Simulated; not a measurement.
# Barriers and T(E) in SiC/BP/Hf

Is SiC/BP/Hf a contact for electrons or for holes? The semiconductor is SiC zinc blende(111), undoped, with its far face capped by hydrogen, and the metal is Hf hcp(0001), with BP zinc blende(111) between them (whole bilayers). After relaxation the nearest pair at the metal is Hf–B at 2.57 Å, at a slant. The common net has a side of 3.097 Å, which strains the semiconductor by +0.0 %, the layer between by -3.7 % and the metal by -3.2 %, against typed lattice constants near PBE's. The first steps treat the bulk crystals alone.

Main program and level: unnamed code; PBE DFT, plane waves, PAW files, in the first sound run; inputs show where later runs differ.

**1. Starting point**

Symmetry: F-43m, No. 216, cubic system. Conventional cell: a = 4.380 Å, b = 4.380 Å, c = 4.380 Å, α = 90.00°, β = 90.00°, γ = 90.00°. Nearest to Si lie 4 C at 1.90 Å. Nearest to C lie 4 Si at 1.90 Å. Farther neighbours are not listed.

**2. Layer spacing of the electrode, 6 atoms, electrode SiC zinc blende(111)**

The electrode is held to the junction's net and relaxed along the normal; its spacing is used for the ideal lead layers.

The input, input.yaml:

```yaml
crystal:
  lattice:
    - [3.097, 0.0, 0.0]
    - [-1.5485, 2.6820806755, 0.0]
    - [0.0, 0.0, 7.5866014998]
  atoms:
    - { symbol: Si, position: [0.0, 0.0, 0.0] }
    - { symbol: C, position: [0.0, 0.0, 0.25] }
    - { symbol: Si, position: [0.3333333333, 0.6666666667, 0.3333333333] }
    - { symbol: C, position: [0.3333333333, 0.6666666667, 0.5833333333] }
    - { symbol: Si, position: [0.6666666667, 0.3333333333, 0.6666666667] }
    - { symbol: C, position: [0.6666666667, 0.3333333333, 0.9166666667] }
kpoints:
  mp_grid: { grid: [12, 12, 4] }
scf:
  occupations: { method: fermi_dirac, width: 0.1 }
  max_iter: 150
hamiltonian:
  xc: pbe
relax:
  f_tol: 0.01
  max_steps: 40
  cell: { fix: [a, b, angles] }
```

Launch:

```
$ dft run input.yaml --threads 4 --pin off --max-ram 16384MiB --backend cpu --events-out ev --progress --plain --runs-dir out
```

Numbers of over 12 decimals in the logs are rounded to 6 here.

Log:

```text
Engine: dft, aarch64-unknown-linux-gnu
Pseudopotentials: kind: paw
Pseudopotential: Si, paw, valence charge 4, recommended cutoff 420 eV (normal), Si.paw
Pseudopotential: C, paw, valence charge 4, recommended cutoff 420 eV (normal), C.paw
Functional definition: PBE
  parameter kappa = 0.804
  parameter beta = 0.066725
  exchange = pbe_x(kappa = kappa, mu = beta*pi^2/3)
  correlation = pbe_c(beta = beta)
Crystal: 6 atoms, lattice volume = 63.017 Å³
Basis set: ecut = 420 eV, 1225 PW (Γ), exchange–correlation on 48×48×108 points (8 copies of the dense FFT grid, shifted against one another)
Bands: 18, of which v1, the nominal top of the filled ones, is band 12 counted from 1 (11 counted from 0)
Symmetry: 18 space group operations
Space group: R3m (ITA 160), of the structure as read, at distance tolerance 4.0e-5 Å
k-points: 69 of 576 (time reversal used)
Non-local potential: Si, projectors of the file, l = 0: 2, l = 1: 2, l = 2: 2
Non-local potential: C, projectors of the file, l = 0: 2, l = 1: 2, l = 2: 1
PAW form: soft (Blöchl's): semilocal exchange-correlation on the pseudo side does not see the compensation charge
PAW one-centre angular grid: Si, 110 points (default); XC on 64 Gauss nodes
PAW one-centre angular grid: C, 110 points (default); XC on 64 Gauss nodes
Initial density: superposition of atomic densities (neutral atoms: chi_scale 0, normalization atom), corrected by the library's trained network
Initial wavefunctions: pseudopotential atomic-orbital guess
Functional: x = pbe(κ = 0.804, μ = 0.219515), c = pbe(β = 0.066725)
SCF iter   1: F=—  HF=-2661.480583 eV  |F-HF|=—  |Δ(HF+E_count)|=         —  Δρ=2.38e-3  dr2=3.80e-3  ethr=1.77e-3  ⟨swp⟩=5.7  Hψ=7146  notcnv=0
preconditioner: auto → none  [insulator: Δε(μ)=1.348 eV  Ē_g=11.854 eV  σ=0.100 eV  W_gap=1.00  n_scr=4 (ndim 8)  ℏωp=22.9 eV  f_vac=0.000  D(μ)=0.00/eV (n_scr^D=0)  ε∞_Penn≈4.7]
SCF iter   2: F=—  HF=-2661.480514 eV  |F-HF|=—  |Δ(HF+E_count)|=   6.86e-5  Δρ=5.54e-4  dr2=5.85e-5  ethr=1.58e-5  ⟨swp⟩=2.3  Hψ=2590  notcnv=0
SCF iter   3: F=—  HF=-2661.480679 eV  |F-HF|=—  |Δ(HF+E_count)|=   1.65e-4  Δρ=2.58e-4  dr2=1.20e-5  ethr=2.44e-7  ⟨swp⟩=2.8  Hψ=1980  notcnv=0
iter 4 did not close the SCF: its close was put off for the readings that it lacked (scf_convergence_deferred on its scf_iter line)
SCF iter   4: F=-2661.480725 eV  HF=-2661.480725 eV  |F-HF|=1.88e-7  |Δ(HF+E_count)|=   4.61e-5  Δρ=1.36e-5  dr2=5.17e-8  ethr=5.01e-8  ⟨swp⟩=2.0  Hψ=1946  notcnv=0
iter 5 did not close the SCF: its close was put off for the readings that it lacked (scf_convergence_deferred on its scf_iter line)
SCF iter   5: F=-2661.480725 eV  HF=-2661.480725 eV  |F-HF|=7.41e-10  |Δ(HF+E_count)|=   2.12e-7  Δρ=1.49e-6  dr2=9.24e-10  ethr=2.16e-10  ⟨swp⟩=2.0  Hψ=1968  notcnv=0
SCF iter   6: F=-2661.480725 eV  HF=-2661.480725 eV  |F-HF|=3.09e-11  |Δ(HF+E_count)|=  8.72e-10  Δρ=2.40e-7  dr2=2.16e-11  ethr=3.85e-12  ⟨swp⟩=1.4  Hψ=3467  notcnv=0
SCF 1 converged in 6 iterations: F = -2661.480725 eV  dr2 = 2.16e-11
  greatest PAW one-centre occupation: 0.643 electrons in one spin orbital (limit 2), on the C atom at site 5 (counted from 0), in its partial waves of l = 0
relax step   1: F+E_penalty+E_count = -2661.48072521 eV  Δ(F+E_penalty+E_count) = +0.000e0 eV  max|allowed force component| = 6.019e-4 eV/Å  Δτ_max = 0.0000 Å  P = -0.028 GPa  Ω = 63.017 Å³  fix = [a, b, alpha, beta, gamma]  reactions: a -0.015, b -0.015 GPa  (6 SCF iters, dr2 threshold 1.00e-7 eV, accepted)
Crystal: 6 atoms, lattice volume = 63.013 Å³
Initial density: handed on by an earlier stage of this run
Initial wavefunctions: those handed on with the density
iter 1 solved again at ethr=1.37e-9 eV; its pass at ethr=3.10e-3 eV (dr2=3.29e-7 eV) is discarded
SCF iter   1: F=—  HF=-2661.480711 eV  |F-HF|=—  |Δ(HF+E_count)|=         —  Δρ=2.20e-5  dr2=3.34e-7  ethr=1.37e-9  ⟨swp⟩=2.7  Hψ=6870  notcnv=0
preconditioner: auto → none  [insulator: Δε(μ)=1.373 eV  Ē_g=11.864 eV  σ=0.100 eV  W_gap=1.00  n_scr=4 (ndim 8)  ℏωp=22.9 eV  f_vac=0.000  D(μ)=0.00/eV (n_scr^D=0)  ε∞_Penn≈4.7]
SCF iter   2: F=—  HF=-2661.480735 eV  |F-HF|=—  |Δ(HF+E_count)|=   2.39e-5  Δρ=5.92e-6  dr2=1.72e-8  ethr=1.37e-9  ⟨swp⟩=2.0  Hψ=2070  notcnv=0
iter 3 did not close the SCF: its close was put off for the readings that it lacked (scf_convergence_deferred on its scf_iter line)
SCF iter   3: F=-2661.480735 eV  HF=-2661.480735 eV  |F-HF|=8.64e-11  |Δ(HF+E_count)|=   4.45e-9  Δρ=1.91e-6  dr2=1.30e-9  ethr=7.19e-11  ⟨swp⟩=2.1  Hψ=2054  notcnv=0
iter 4 did not close the SCF: its close was put off for the readings that it lacked (scf_convergence_deferred on its scf_iter line)
SCF iter   4: F=-2661.480735 eV  HF=-2661.480735 eV  |F-HF|=1.64e-11  |Δ(HF+E_count)|=  2.50e-11  Δρ=3.09e-7  dr2=2.37e-11  ethr=5.40e-12  ⟨swp⟩=2.0  Hψ=2072  notcnv=0
iter 5 did not close the SCF: its close was put off for the readings that it lacked (scf_convergence_deferred on its scf_iter line)
SCF iter   5: F=-2661.480735 eV  HF=-2661.480735 eV  |F-HF|=9.09e-13  |Δ(HF+E_count)|=  1.86e-11  Δρ=2.91e-8  dr2=3.26e-13  ethr=1.00e-12  ⟨swp⟩=1.0  Hψ=1242  notcnv=0
iter 6 did not close the SCF: its close was put off for the readings that it lacked (scf_convergence_deferred on its scf_iter line)
SCF iter   6: F=-2661.480735 eV  HF=-2661.480735 eV  |F-HF|=4.55e-13  |Δ(HF+E_count)|=  4.55e-13  Δρ=5.73e-9  dr2=1.10e-14  ethr=1.00e-12  ⟨swp⟩=1.0  Hψ=1242  notcnv=0
SCF iter   7: F=-2661.480735 eV  HF=-2661.480735 eV  |F-HF|=0.00e0  |Δ(HF+E_count)|=  1.36e-12  Δρ=1.24e-9  dr2=7.56e-16  ethr=1.00e-12  ⟨swp⟩=1.0  Hψ=2760  notcnv=0
SCF 2 converged in 7 iterations: F = -2661.480735 eV  dr2 = 7.56e-16
relax step   2: F+E_penalty+E_count = -2661.48073472 eV  Δ(F+E_penalty+E_count) = -9.504e-6 eV  max|allowed force component| = 1.022e-3 eV/Å  Δτ_max = 0.0000 Å  P = -0.011 GPa  Ω = 63.013 Å³  energy of the carried Pulay correction = +8.637e-6 eV  fix = [a, b, alpha, beta, gamma]  reactions: a -0.010, b -0.010 GPa  (7 SCF iters, dr2 threshold 7.10e-9 eV, accepted)
Initial wavefunctions: pseudopotential atomic-orbital guess (no wavefunctions were taken with the density)
iter 1 solved again at ethr=7.88e-8 eV; its pass at ethr=3.10e-3 eV (dr2=1.89e-5 eV) is discarded
SCF iter   1: F=—  HF=-2661.480711 eV  |F-HF|=—  |Δ(HF+E_count)|=         —  Δρ=4.10e-6  dr2=4.73e-9  ethr=7.88e-8  ⟨swp⟩=3.0  Hψ=10492  notcnv=0
eigensolver tolerance schedule: the retry pair's looser diagonalisation over-reported the residual by 3996.91 of it (diagonalisation noise at 0.11 of the residual, at the tolerance the schedule requests for it); recorded, not acted on — ethr = c·dr2/N_el stays at c = 1.0e-1
SCF iter   2: F=—  HF=-2661.480735 eV  |F-HF|=—  |Δ(HF+E_count)|=   2.40e-5  Δρ=2.24e-6  dr2=1.79e-9  ethr=1.97e-11  ⟨swp⟩=3.0  Hψ=2815  notcnv=0
SCF iter   3: F=—  HF=-2661.480735 eV  |F-HF|=—  |Δ(HF+E_count)|=  2.13e-10  Δρ=1.44e-6  dr2=6.54e-10  ethr=7.44e-12  ⟨swp⟩=1.0  Hψ=1242  notcnv=0
SCF iter   4: F=—  HF=-2661.480735 eV  |F-HF|=—  |Δ(HF+E_count)|=  4.27e-11  Δρ=9.20e-7  dr2=2.44e-10  ethr=2.73e-12  ⟨swp⟩=1.0  Hψ=1242  notcnv=0
SCF iter   5: F=—  HF=-2661.480735 eV  |F-HF|=—  |Δ(HF+E_count)|=  1.82e-12  Δρ=7.00e-7  dr2=1.37e-10  ethr=1.02e-12  ⟨swp⟩=1.0  Hψ=1242  notcnv=0
SCF iter   6: F=—  HF=-2661.480735 eV  |F-HF|=—  |Δ(HF+E_count)|=  9.09e-13  Δρ=5.39e-7  dr2=8.16e-11  ethr=1.00e-12  ⟨swp⟩=1.0  Hψ=1242  notcnv=0
iter 7 did not close the SCF: its close was put off for the readings that it lacked (scf_convergence_deferred on its scf_iter line)
SCF iter   7: F=-2661.480735 eV  HF=-2661.480735 eV  |F-HF|=1.82e-12  |Δ(HF+E_count)|=  9.09e-13  Δρ=2.86e-7  dr2=2.31e-11  ethr=1.00e-12  ⟨swp⟩=1.0  Hψ=1242  notcnv=0
iter 8 did not close the SCF: its close was put off for the readings that it lacked (scf_convergence_deferred on its scf_iter line)
SCF iter   8: F=-2661.480735 eV  HF=-2661.480735 eV  |F-HF|=4.55e-13  |Δ(HF+E_count)|=  9.09e-13  Δρ=1.04e-7  dr2=3.04e-12  ethr=1.00e-12  ⟨swp⟩=1.0  Hψ=1242  notcnv=0
iter 9 did not close the SCF: its close was put off for the readings that it lacked (scf_convergence_deferred on its scf_iter line)
SCF iter   9: F=-2661.480735 eV  HF=-2661.480735 eV  |F-HF|=4.55e-13  |Δ(HF+E_count)|=  9.09e-13  Δρ=3.64e-8  dr2=3.63e-13  ethr=1.00e-12  ⟨swp⟩=1.0  Hψ=1242  notcnv=0
iter 10 did not close the SCF: its close was put off for the readings that it lacked (scf_convergence_deferred on its scf_iter line)
SCF iter  10: F=-2661.480735 eV  HF=-2661.480735 eV  |F-HF|=1.36e-12  |Δ(HF+E_count)|=  4.55e-13  Δρ=3.81e-10  dr2=8.67e-17  ethr=1.00e-12  ⟨swp⟩=1.0  Hψ=1242  notcnv=0
SCF iter  11: F=-2661.480735 eV  HF=-2661.480735 eV  |F-HF|=9.09e-13  |Δ(HF+E_count)|=  9.09e-13  Δρ=4.02e-10  dr2=8.26e-17  ethr=1.00e-12  ⟨swp⟩=1.0  Hψ=2766  notcnv=0
SCF 3 converged in 11 iterations: F = -2661.480735 eV  dr2 = 8.26e-17
relax step   3: F+E_penalty+E_count = -2661.48073472 eV  Δ(F+E_penalty+E_count) = +2.274e-12 eV  max|allowed force component| = 1.022e-3 eV/Å  Δτ_max = 0.0000 Å  P = -0.012 GPa  Ω = 63.013 Å³  fix = [a, b, alpha, beta, gamma]  reactions: a -0.011, b -0.011 GPa  stress off target by 1.37e-2 GPa on what of the cell is left free  SCF on the basis re-selected at this cell (its energy is not comparable with the rows above)  (11 SCF iters)
basis re-selected at this cell: Δ(F+E_penalty+E_count) = +2.274e-12 eV, ΔP = -0.000 GPa vs the last step (what re-selecting the basis moved, of the pressure what is left beyond the Pulay correction that the steps carried, after the strain that the cell walked since its last selection, with what the two solves' SCF thresholds leave and, on support functions, any second-order correction that the steps lacked; it is no  [...]
SCF converged after 11 iterations
Free energy (F): -2661.480735 eV
Harris-Foulkes:  -2661.480735 eV  (|F-HF|=9.09e-13)
Internal energy: -2661.480680 eV  (E = F + TS)
E sigma→0 (E₀):  -2661.480708 eV
Entropy (-TS):   -0.000054 eV (-0.009 meV/atom)
Fermi energy:    10.071551 eV
--- Per-component energies (eV) ---
  E_band       = 82.509951
  E_kinetic    = 404.742827
  E_local      = -315.956988  (includes V_loc(G=0)·N_el)
  E_nonlocal   = 154.990211
  E_hartree    = 96.611039
  E_xc         = -315.708293
  E_vxc        = -327.066085  (∫ρ·V_xc dr)
  E_paw        = -1836.062422  (= ΣΔE_a)
  E_vpaw       = -27.422126  (= ΣTr[D̂ρ^β])
  E_aug_tail   = 0.000034  (compensation charges beyond the density's cutoff)
  E_ewald      = -850.097088
  E_smearing   = -0.000054  (= −TS)
  E_closure    = 0.000000  (closes the sum)
  Σ components = -2661.480735   (vs F -2661.480735, Δ=0.00e0)
--- Forces (eV/Å), atoms counted from 1 ---
  atom   1  Si    -0.00000000     0.00000000     0.00102225
  atom   2  C      0.00000000    -0.00000000    -0.00102214
  atom   3  Si    -0.00000000     0.00000000     0.00102225
  atom   4  C      0.00000000    -0.00000000    -0.00102214
  atom   5  Si    -0.00000000     0.00000000     0.00102225
  atom   6  C      0.00000000    -0.00000000    -0.00102214
  max |Σ_I F_I| component: 3.54e-7 eV/Å
--- Stress (GPa, compression-positive) ---
       -0.010601       0.000000      -0.000000
        0.000000      -0.010601      -0.000000
       -0.000000      -0.000000      -0.013740
  P = ⅓ Tr σ = -0.0116 GPa (-0.116 kbar)
--- Relaxed structure (2 steps of the walk, 2 accepted, 1 SCFs on fresh bases) ---
  F+E_penalty+E_count = -2661.48073472 eV   max|allowed force component| = 1.022e-3 eV/Å   (the final SCF, on the basis selected at the relaxed cell)
  cell:  # Å, volume = 63.0125 Å³
    - [3.097000, 0, 0]
    - [-1.548500, 2.682081, 0]
    - [0, 0, 7.586017]
  atoms:
    - { symbol: Si, position: [0, 0, -3.873759538431512e-6] }
    - { symbol: C, position: [0, 0, 0.250004] }
    - { symbol: Si, position: [0.333333, 0.666667, 0.333329] }
    - { symbol: C, position: [0.333333, 0.666667, 0.583337] }
    - { symbol: Si, position: [0.666667, 0.333333, 0.666663] }
    - { symbol: C, position: [0.666667, 0.333333, 0.916671] }
```

Elapsed: 6.8 s, on 4 threads of Arm Neoverse V1, shared host; peak memory 0.43 GiB.

Little changed from the start: no atom moved by 0.005 Å and no cell edge by 0.1 %.

This step gave:

```yaml
free_energy: -2661.4807 eV
fermi_energy: 10.07 eV
pressure: -0.01165 GPa
```

**3. The strained electrode, 2 atoms, electrode Hf hcp(0001)**

System of this step: Hf. The structure is hexagonal, space group P6_3/mmc (No. 194). Conventional cell: a = 3.097 Å, b = 3.097 Å, c = 5.164 Å, α = 90.00°, β = 90.00°, γ = 120.00°. Hf has 12 Hf at 3.10 to 3.14 Å nearest.

The electrode is held to the junction's net and relaxed along the normal; its spacing is used for the ideal lead layers.

input.yaml, the sections that differ from step 2:

```yaml
crystal:
  lattice:
    - [3.097, 0.0, 0.0]
    - [-1.5485, 2.6820806755, 0.0]
    - [0.0, 0.0, 5.1637828125]
  atoms:
    - { symbol: Hf, position: [0.0, 0.0, 0.0] }
    - { symbol: Hf, position: [0.3333333333, 0.6666666667, 0.5] }
kpoints:
  mp_grid: { grid: [12, 12, 6] }
# scf, hamiltonian, relax: as in step 2
```

Log:

```text
[...]
Crystal: 2 atoms, lattice volume = 42.892 Å³
Basis set: ecut = 420 eV, 833 PW (Γ), exchange–correlation on 48×48×72 points (8 copies of the dense FFT grid, shifted against one another)
Bands: 32, of which v1, the nominal top of the filled ones, is band 26 counted from 1 (25 counted from 0)
Symmetry: 24 space group operations
[...]
k-points: 76 of 864
[...]
SCF iter   1: F=—  HF=-31442.681874 eV  |F-HF|=—  |Δ(HF+E_count)|=         —  Δρ=3.05e-3  dr2=1.90e-3  ethr=1.77e-3  ⟨swp⟩=4.4  Hψ=8009  notcnv=0
[...]
SCF iter   6: F=-31442.682110 eV  HF=-31442.682110 eV  |F-HF|=7.49e-10  |Δ(HF+E_count)|=   3.29e-7  Δρ=1.27e-5  dr2=3.70e-8  ethr=1.92e-10  ⟨swp⟩=5.0  Hψ=9736  notcnv=0
SCF 1 converged in 6 iterations: F = -31442.682110 eV  dr2 = 3.70e-8
[...]
relax step   1: F+E_penalty+E_count = -31442.68210953 eV  Δ(F+E_penalty+E_count) = +0.000e0 eV  max|allowed force component| = 1.203e-16 eV/Å  Δτ_max = 0.0000 Å  P = +5.771 GPa  Ω = 42.892 Å³  fix = [a, b, alpha, beta, gamma]  reactions: a +7.989, b +7.989 GPa  (6 SCF iters, dr2 threshold 1.00e-7 eV, accepted)
Crystal: 2 atoms, lattice volume = 43.425 Å³
Basis set: ecut = 420 eV, 869 PW (Γ), exchange–correlation on 48×48×72 points (8 copies of the dense FFT grid, shifted against one another)
[...]
SCF iter   5: F=-31442.682272 eV  HF=-31442.682272 eV  |F-HF|=1.37e-9  |Δ(HF+E_count)|=   3.50e-7  Δρ=9.31e-6  dr2=2.52e-8  ethr=3.85e-10  ⟨swp⟩=4.5  Hψ=9115  notcnv=0
SCF 2 converged in 5 iterations: F = -31442.682272 eV  dr2 = 2.52e-8
relax step   2: F+E_penalty+E_count = -31442.68227229 eV  Δ(F+E_penalty+E_count) = -1.628e-4 eV  max|allowed force component| = 5.227e-16 eV/Å  Δτ_max = 0.0000 Å  P = +4.279 GPa  Ω = 43.425 Å³  energy of the carried Pulay correction = -1.584e-4 eV  fix = [a, b, alpha, beta, gamma]  reactions: a +6.971, b +6.971 GPa  (5 SCF iters, dr2 threshold 2.00e-7 eV, accepted)
Crystal: 2 atoms, lattice volume = 43.184 Å³
[...]
SCF iter   4: F=-31442.683201 eV  HF=-31442.683202 eV  |F-HF|=1.09e-7  |Δ(HF+E_count)|=   1.73e-6  Δρ=2.91e-5  dr2=1.96e-7  ethr=3.85e-10  ⟨swp⟩=3.3  Hψ=11333  notcnv=0
SCF 3 converged in 4 iterations: F = -31442.683201 eV  dr2 = 1.96e-7
relax step   3: F+E_penalty+E_count = -31442.68320148 eV  Δ(F+E_penalty+E_count) = -9.292e-4 eV  max|allowed force component| = 7.401e-17 eV/Å  Δτ_max = 0.0000 Å  P = +4.942 GPa  Ω = 43.184 Å³  energy of the carried Pulay correction = -8.690e-5 eV  fix = [a, b, alpha, beta, gamma]  reactions: a +7.427, b +7.427 GPa  (4 SCF iters, dr2 threshold 2.00e-7 eV, accepted)
[...]
SCF iter   7: F=-31442.683288 eV  HF=-31442.683288 eV  |F-HF|=7.28e-12  |Δ(HF+E_count)|=    0.00e0  Δρ=1.52e-8  dr2=8.13e-14  ethr=1.00e-12  ⟨swp⟩=5.5  Hψ=11140  notcnv=0
SCF 4 converged in 7 iterations: F = -31442.683288 eV  dr2 = 8.13e-14
relax step   4: F+E_penalty+E_count = -31442.68328787 eV  Δ(F+E_penalty+E_count) = -8.639e-5 eV  max|allowed force component| = 3.238e-17 eV/Å  Δτ_max = 0.0000 Å  P = +4.942 GPa  Ω = 43.184 Å³  fix = [a, b, alpha, beta, gamma]  reactions: a +7.427, b +7.427 GPa  stress off target by 2.68e-2 GPa on what of the cell is left free  SCF on the basis re-selected at this cell (its energy is not comparable with the rows above)  (7 SCF iters)
basis re-selected at this cell: Δ(F+E_penalty+E_count) = -8.639e-5 eV, ΔP = +0.000 GPa vs the last step (what re-selecting the basis moved, of the pressure what is left beyond the Pulay correction that the steps carried, after the strain that the cell walked since its last selection, with what the two solves' SCF thresholds leave and, on support functions, any second-order correction that the steps lacked; it is no m [...]
SCF converged after 7 iterations
Free energy (F): -31442.683288 eV
[...]
Internal energy: -31442.623834 eV  (E = F + TS)
E sigma→0 (E₀):  -31442.653561 eV
Entropy (-TS):   -0.059454 eV (-29.727 meV/atom)
Fermi energy:    20.649192 eV
[...]
--- Stress (GPa, compression-positive) ---
        7.426951       0.000000       0.000000
        0.000000       7.426951       0.000000
        0.000000       0.000000      -0.026826
  P = ⅓ Tr σ = 4.9424 GPa (49.424 kbar)
--- Relaxed structure (3 steps of the walk, 3 accepted, 1 SCFs on fresh bases) ---
[...]
cell:  # Å, volume = 43.1840 Å³
    - [3.097000, 0, 0]
    - [-1.548500, 2.682081, 0]
    - [0, 0, 5.198882]
  atoms:
    - { symbol: Hf, position: [9.251858539620026e-18, -5.0885221963063406e-17, 0] }
    - { symbol: Hf, position: [0.333333, 0.666667, 0.5] }
```

It took 5 s on 4 threads; peak memory 0.41 GiB.

Relaxation path:

```tsv
step	energy less that of the first step (eV)	largest force component (eV/Å)	pressure (GPa)	volume (Å³)
1	0.0000	0.0000	5.77	42.89
2	-0.0002	0.0000	4.28	43.43
3	-0.0011	0.0000	4.94	43.18
4*	-0.0012	0.0000	4.94	43.18
```

Relaxation steps marked * repeat the geometry before them on a plane-wave basis chosen anew for their cell, so energy and pressure can jump there.

The run keeps the 24 symmetry operations that it works with, so distortions that break them were not tested.

```tsv
conventional cell, symmetrised	before	after	change
a (Å)	3.097	3.097	-0.0 %
b (Å)	3.097	3.097	-0.0 %
c (Å)	5.164	5.199	+0.7 %
volume (Å³/atom)	21.45	21.59	+0.7 %
```

The relaxed structure:

```
Hf
1.0
     3.09700    0.00000    0.00000
    -1.54850    2.68208    0.00000
     0.00000    0.00000    5.19888
Hf
2
Direct
  0.00000 0.00000 0.00000
  0.33333 0.66667 0.50000
```

This step gave:

```yaml
free_energy: -31442.6833 eV
fermi_energy: 20.65 eV
pressure: 4.942 GPa
```

The cell grew by 0.7 % in volume.

(Continued in part 2 of 5.)

[Logs are printed without paths, hosts, clocks, repeated set-up lines and the standing remarks that a program may print on its own settings, such as how far it seeks lower states.]

[Hosts, paths, dates, database ids (printed as entryN), source tags and the programs' standing remarks are cut or masked in the printed files.]
